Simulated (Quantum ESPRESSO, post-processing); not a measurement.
# CaF2, fluorite type, strained in the (001) plane: a series in biaxial strain in the plane, part 2 of 2

Wanted: a table for CaF2, fluorite type, strained in the (001) plane against biaxial strain in the plane, and what can be fitted to it.

Quantum ESPRESSO 7.5; plane-wave DFT, PBE, GBRV ultrasoft pseudopotentials.

So far. Step 6 (Relaxing cell and ions, -3 %):  The last row is no step: it is a fresh SCF in the final cell with a new plane-wave basis, -0 meV from the row before.

## 9. Relaxing cell and ions, 3 %

File m7.relax.in:

```
&control
  prefix = 'm7.relax'
  outdir = './out'
  pseudo_dir = './pseudo'
  nstep = 40
  forc_conv_thr = 0.001
  calculation = 'vc-relax'
/
&system
  ibrav = 0
  nat = 6
  ntyp = 2
  ecutwfc = 50
  ecutrho = 250
  occupations = 'fixed'
/
&electrons
  conv_thr = 1e-10
  mixing_beta = 0.6
  electron_maxstep = 120
/
&ions
/
&cell
  cell_dofree = 'z'
  press_conv_thr = 0.3
/
ATOMIC_SPECIES
  Ca  40.0780  ca_pbe_v1.uspp.F.UPF
  F   18.9984  f_pbe_v1.4.uspp.F.UPF
CELL_PARAMETERS angstrom
  4.01238316405000 0.00000000000000 0.00000000000000
  0.00000000000000 4.01238316405000 0.00000000000000
  0.00000000000000 0.00000000000000 5.50908995300000
ATOMIC_POSITIONS crystal
  Ca  0.000000000000 0.000000000000 0.000000000000
  F   0.500000000000 0.000000000000 0.250000000400
  F   0.000000000000 0.500000000000 0.250000000400
  Ca  0.500000000000 0.500000000000 0.500000000000
  F   0.500000000000 0.000000000000 0.749999999600
  F   0.000000000000 0.500000000000 0.749999999600
K_POINTS automatic
  6 6 6 0 0 0
```

Run with:

```console
$ OMP_NUM_THREADS=1 mpirun -n 4 pw.x -nk 4 -in m7.relax.in > m7.relax.out
```

Elapsed: 1.7 min, on 4 MPI ranks of Arm Neoverse V1, shared host; peak memory 0.45 GiB; 7 min of CPU time.

Relaxation path:

```
step  energy less that of the first step (eV)  largest force (eV/Å)  volume (Å³)
   1                                   0.0000                0.0000        88.69
   2                                  -0.0031                0.0000        88.40
   3                                  -0.0055                0.0000        88.09
   4                                  -0.0074                0.0000        87.61
   5                                  -0.0075                0.0000        87.45
   6                                  -0.0073                0.0000        87.45
```

```
conventional cell, symmetrised  before  after  change
                         a (Å)   4.012  4.012  -0.0 %
                         b (Å)   4.012  4.012  -0.0 %
                         c (Å)   5.509  5.432  -1.4 %
              volume (Å³/atom)   14.78  14.58  -1.4 %
```

 The last row is no step: it is a fresh SCF in the final cell with a new plane-wave basis, +0 meV from the row before.

Numbers from this step:

```
free energy                    : -4699.5982 eV
valence top, on the run's zero : 2.881 eV
```

## 10. SCF with pw.x, 3 %

File m7.scf.in:

```
&control
  prefix = 'm7.scf'
  outdir = './out'
  pseudo_dir = './pseudo'
  calculation = 'scf'
  tprnfor = .true.
/
&system
  ibrav = 0
  nat = 6
  ntyp = 2
  ecutwfc = 40
  ecutrho = 200
  occupations = 'fixed'
  nbnd = 28
/
&electrons
  conv_thr = 1e-09
  mixing_beta = 0.6
  electron_maxstep = 120
/
ATOMIC_SPECIES
  Ca  40.0780  ca_pbe_v1.uspp.F.UPF
  F   18.9984  f_pbe_v1.4.uspp.F.UPF
CELL_PARAMETERS angstrom
  4.01238316400000 0.00000000000000 0.00000000000000
  0.00000000000000 4.01238316400000 0.00000000000000
  0.00000000000000 0.00000000000000 5.43197305800000
ATOMIC_POSITIONS crystal
  Ca  0.000000000000 0.000000000000 0.000000000000
  F   0.500000000000 0.000000000000 0.249999999900
  F   0.000000000000 0.500000000000 0.249999999900
  Ca  0.500000000000 0.500000000000 0.500000000000
  F   0.500000000000 0.000000000000 0.750000000100
  F   0.000000000000 0.500000000000 0.750000000100
K_POINTS automatic
  6 6 6 0 0 0
```

Run with:

```console
$ OMP_NUM_THREADS=1 mpirun -n 4 pw.x -nk 4 -in m7.scf.in > m7.scf.out
```

It took 12 s on 4 MPI ranks; peak memory 0.35 GiB; 47 s of CPU time.

Read from the output:

| Quantity | Value |
| --- | --- |
| free energy | -4699.5834 eV |
| conduction bottom, on the run's zero | 9.568 eV |
| gap by band count | 6.687 eV |

## 11. Complex bands with pwcond.x, 3 %

File m7.cbs.in:

```
&inputcond
  outdir = './out'
  prefixl = 'm7.scf'
  band_file = 'm7.cbs'
  ikind = 0
  ewind = 4.0
  epsproj = 1e-05
  nz1 = 7
  energy0 = 9.45
  denergy = -0.15
/
3
  0.00000000 0.00000000 1.00000000
  0.50000000 0.00000000 1.00000000
  0.50000000 0.50000000 1.00000000
71
```

Run with:

```console
$ OMP_NUM_THREADS=1 mpirun -n 4 pwcond.x -in m7.cbs.in > m7.cbs.out
```

The job ended after 3.8 min (4 MPI ranks; peak memory 0.28 GiB).

K across = (0, 0) in the cell's reciprocal vectors; values within 0.0025 1/Å of each other count once, columns are sorted by size at each energy, a dash where no further value was kept. Im kz of the slowest decaying states against energy, zero at the highest filled level of the SCF mesh:

```
energy (eV)  decay 1 (Å⁻¹)  decay 2 (Å⁻¹)  decay 3 (Å⁻¹)
      -1.05          0.523          0.752           1.29
      -0.75          0.456          0.632           1.27
      -0.30          0.541           1.25           1.28
       0.00          0.183          0.739           1.23
       0.45          0.294           0.31          0.886
       0.75          0.362          0.367           0.95
       1.05          0.402          0.422           1.00
       1.50          0.446          0.483           1.06
       1.80          0.467          0.514           1.09
       2.25           0.49          0.552           1.07
       2.55          0.501          0.572           1.05
       3.00          0.509          0.595           1.02
       3.30           0.51          0.607              1
       3.60          0.507          0.616          0.979
       4.05          0.496          0.626          0.946
       4.35          0.483           0.63          0.923
       4.80          0.455          0.632          0.874
       5.10          0.429           0.63          0.838
       5.40          0.397          0.626          0.799
       5.85          0.331          0.617          0.734
       6.15          0.271          0.607          0.684
       6.60          0.111          0.587          0.597
       6.90          0.525           0.57          0.748
       7.35          0.376          0.535          0.711
       7.65          0.194          0.505          0.681
       7.95          0.467           0.61          0.647
       8.40          0.069          0.347          0.388
       8.70          0.308          0.484           1.14
       9.15          0.425           1.08           1.49
       9.45          0.488           1.03           1.47
```

## 12. Relaxing cell and ions, 4 %

File m8.relax.in:

```
&control
  prefix = 'm8.relax'
  outdir = './out'
  pseudo_dir = './pseudo'
  nstep = 40
  forc_conv_thr = 0.001
  calculation = 'vc-relax'
/
&system
  ibrav = 0
  nat = 6
  ntyp = 2
  ecutwfc = 50
  ecutrho = 250
  occupations = 'fixed'
/
&electrons
  conv_thr = 1e-10
  mixing_beta = 0.6
  electron_maxstep = 120
/
&ions
/
&cell
  cell_dofree = 'z'
  press_conv_thr = 0.3
/
ATOMIC_SPECIES
  Ca  40.0780  ca_pbe_v1.uspp.F.UPF
  F   18.9984  f_pbe_v1.4.uspp.F.UPF
CELL_PARAMETERS angstrom
  4.05133834040000 0.00000000000000 0.00000000000000
  0.00000000000000 4.05133834040000 0.00000000000000
  0.00000000000000 0.00000000000000 5.50908995300000
ATOMIC_POSITIONS crystal
  Ca  0.000000000000 0.000000000000 0.000000000000
  F   0.500000000000 0.000000000000 0.250000000400
  F   0.000000000000 0.500000000000 0.250000000400
  Ca  0.500000000000 0.500000000000 0.500000000000
  F   0.500000000000 0.000000000000 0.749999999600
  F   0.000000000000 0.500000000000 0.749999999600
K_POINTS automatic
  6 6 6 0 0 0
```

Run with:

```console
$ OMP_NUM_THREADS=1 mpirun -n 4 pw.x -nk 4 -in m8.relax.in > m8.relax.out
```

The job ended after 99 s (4 MPI ranks; peak memory 0.45 GiB).

Relaxation path:

```
step  energy less that of the first step (eV)  largest force (eV/Å)  volume (Å³)
   1                                   0.0000                0.0000        90.42
   2                                  -0.0048                0.0000        90.06
   3                                  -0.0088                0.0000        89.65
   4                                  -0.0119                0.0000        89.05
   5                                  -0.0122                0.0000        88.79
   6                                  -0.0120                0.0000        88.79
```

```
conventional cell, symmetrised  before  after  change
                         a (Å)   4.051  4.051  -0.0 %
                         b (Å)   4.051  4.051  -0.0 %
                         c (Å)   5.509  5.410  -1.8 %
              volume (Å³/atom)   15.07  14.80  -1.8 %
```

 The last row is no step: it is a fresh SCF in the final cell with a new plane-wave basis, +0 meV from the row before.

This step gave:

```
free energy                    : -4699.5406 eV
valence top, on the run's zero : 2.805 eV
```

## 13. Self-consistent run, 4 %

File m8.scf.in:

```
&control
  prefix = 'm8.scf'
  outdir = './out'
  pseudo_dir = './pseudo'
  calculation = 'scf'
  tprnfor = .true.
/
&system
  ibrav = 0
  nat = 6
  ntyp = 2
  ecutwfc = 40
  ecutrho = 200
  occupations = 'fixed'
  nbnd = 28
/
&electrons
  conv_thr = 1e-09
  mixing_beta = 0.6
  electron_maxstep = 120
/
ATOMIC_SPECIES
  Ca  40.0780  ca_pbe_v1.uspp.F.UPF
  F   18.9984  f_pbe_v1.4.uspp.F.UPF
CELL_PARAMETERS angstrom
  4.05133834000000 0.00000000000000 0.00000000000000
  0.00000000000000 4.05133834000000 0.00000000000000
  0.00000000000000 0.00000000000000 5.40973730300000
ATOMIC_POSITIONS crystal
  Ca  0.000000000000 0.000000000000 0.000000000000
  F   0.500000000000 0.000000000000 0.249999999700
  F   0.000000000000 0.500000000000 0.249999999700
  Ca  0.500000000000 0.500000000000 0.500000000000
  F   0.500000000000 0.000000000000 0.750000000300
  F   0.000000000000 0.500000000000 0.750000000300
K_POINTS automatic
  6 6 6 0 0 0
```

Run with:

```console
$ OMP_NUM_THREADS=1 mpirun -n 4 pw.x -nk 4 -in m8.scf.in > m8.scf.out
```

Elapsed: 12 s, on 4 MPI ranks; peak memory 0.36 GiB; 48 s of CPU time.

This step gave:

| Quantity | Value |
| --- | --- |
| free energy | -4699.5258 eV |
| conduction bottom, on the run's zero | 9.334 eV |
| gap by band count | 6.529 eV |

## 14. Complex band structure, 4 %

m8.cbs.in, as its differences from the input of step 11:

```diff
@@ -2,4 +2,4 @@
   outdir = './out'
-  prefixl = 'm7.scf'
-  band_file = 'm7.cbs'
+  prefixl = 'm8.scf'
+  band_file = 'm8.cbs'
   ikind = 0
```

Run with:

```console
$ OMP_NUM_THREADS=1 mpirun -n 4 pwcond.x -in m8.cbs.in > m8.cbs.out
```

Wall time 3.7 min (4 MPI ranks); peak memory 0.28 GiB.

K across = (0, 0) in the cell's reciprocal vectors; values within 0.0025 1/Å of each other count once, columns are sorted by size at each energy, a dash where no further value was kept. Im kz of the slowest decaying states against energy, zero at the highest filled level of the SCF mesh:

```
energy (eV)  decay 1 (Å⁻¹)  decay 2 (Å⁻¹)  decay 3 (Å⁻¹)
      -1.05          0.534          0.716           1.27
      -0.75          0.433          0.564           1.26
      -0.45           0.43          0.433           1.24
      -0.15          0.086          0.704           1.22
       0.00          0.177          0.774           1.21
       0.15          0.175          0.232          0.828
       0.30          0.243          0.274          0.872
       0.60          0.333          0.944           1.17
       0.90          0.381          0.396          0.999
       1.20          0.416          0.444           1.04
       1.50          0.444          0.482           1.08
       1.80          0.465          0.514           1.09
       2.10          0.481           0.54           1.07
       2.40          0.494          0.562           1.05
       2.70          0.502           0.58           1.02
       2.85          0.504          0.588           1.01
       3.15          0.506          0.601          0.993
       3.45          0.505          0.612          0.972
       3.75          0.499           0.62           0.95
       4.05          0.489          0.626          0.929
       4.35          0.474           0.63          0.907
       4.65          0.455          0.631          0.873
       4.95          0.429          0.631          0.838
       5.25          0.397          0.628          0.799
       5.55          0.355          0.623          0.757
       5.70          0.331           0.62          0.735
       6.00           0.27          0.611          0.686
       6.30          0.181            0.6          0.631
       6.60          0.567          0.585          0.759
       6.90           0.49          0.567          0.736
       7.20          0.389          0.544          0.712
       7.50          0.227          0.515          0.684
       7.80          0.479          0.605          0.652
       8.10          0.433           0.45          0.611
       8.25          0.048          0.339          0.404
       8.55          0.329          0.509           1.16
       8.85          0.203           0.33           1.12
       9.15          0.442           1.08           1.43
       9.45          0.173          0.496           1.01
```

## 15. The series side by side

The series in one table, energies over the lowest:

```
biaxial strain in the plane  energy (eV)  gap on the mesh (eV)  peak of the slowest decay at Γ (1/Å)  energy of that peak over the valence top (eV)  peak of the slowest decay at (1/2, 0) (1/Å)  peak of the slowest decay at (1/2, 1/2) (1/Å)
                       -4 %       0.1562                  7.25                                 0.527                                              3                                        0.741                                          0.909
                       -3 %       0.0865                  7.25                                 0.526                                           3.15                                        0.733                                          0.904
                       -2 %       0.0378                  7.23                                 0.524                                           3.15                                        0.725                                          0.895
                       -1 %       0.0095                 7.191                                 0.522                                            3.3                                        0.717                                          0.881
                        0 %       0.0000                 7.137                                 0.519                                            3.3                                         0.71                                          0.869
                        1 %       0.0087                 6.993                                 0.517                                            3.3                                        0.703                                          0.856
                        2 %       0.0346                 6.842                                 0.513                                           3.15                                        0.696                                          0.844
                        3 %       0.0767                 6.687                                  0.51                                           3.15                                         0.69                                          0.834
                        4 %       0.1344                 6.529                                 0.506                                              3                                        0.683                                          0.821
```

## 16. The arithmetic

Within ±2 % E = 90.4 eV × ε². With E = V M ε² for equal strain along both axes, M = 90.4/83.60 Å³ × 160.2 = 173 GPa.

## 17. Results

```yaml
gap_on_the_mesh_at_minus_4_and_at_4: 7.25, 6.53 eV
peak_of_the_slowest_decay_at_gamma_at_minus_4_and_at_4: 0.53, 0.51 1/Å
energy_of_that_peak_over_the_valence_top_at_minus_4_and_at_4: 3.00, 3.00 eV
peak_of_the_slowest_decay_at_1_over_2_0_at_minus_4_and_at_4: 0.74, 0.68 1/Å
biaxial_modulus_with_c_free: 173 GPa
```

What this shows: The series holds 9 members (PBE, GBRV ultrasoft). From -4 % to 4 % the gap on the mesh falls from 7.25 to 6.53 eV. From -4 % to 4 % the peak of the slowest decay at Γ falls from 0.53 to 0.51 1/Å. From -4 % to 4 % the energy of that peak over the valence top goes from 3.00 to 3.00 eV by way of 3.30 at -1 %. From -4 % to 4 % the peak of the slowest decay at (1/2, 0) falls from 0.74 to 0.68 1/Å. Atoms keep their symmetric sites, so polar or tilted distortions are left out; semilocal gaps and decay constants are too small; no spin-orbit coupling; three points across.

[Logs are printed without paths, hosts, clocks, repeated set-up lines and the standing remarks that a program may print on its own settings, such as how far it seeks lower states.]

[Hosts, paths, dates, database ids (printed as entryN), source tags and the programs' standing remarks are cut or masked in the printed files.]

[Maps of the electrostatic potential energy from the unnamed code leave out the sawtooth potential of an applied field or a dipole correction, so their vacuum need not be flat; planar profiles and work functions include it.]
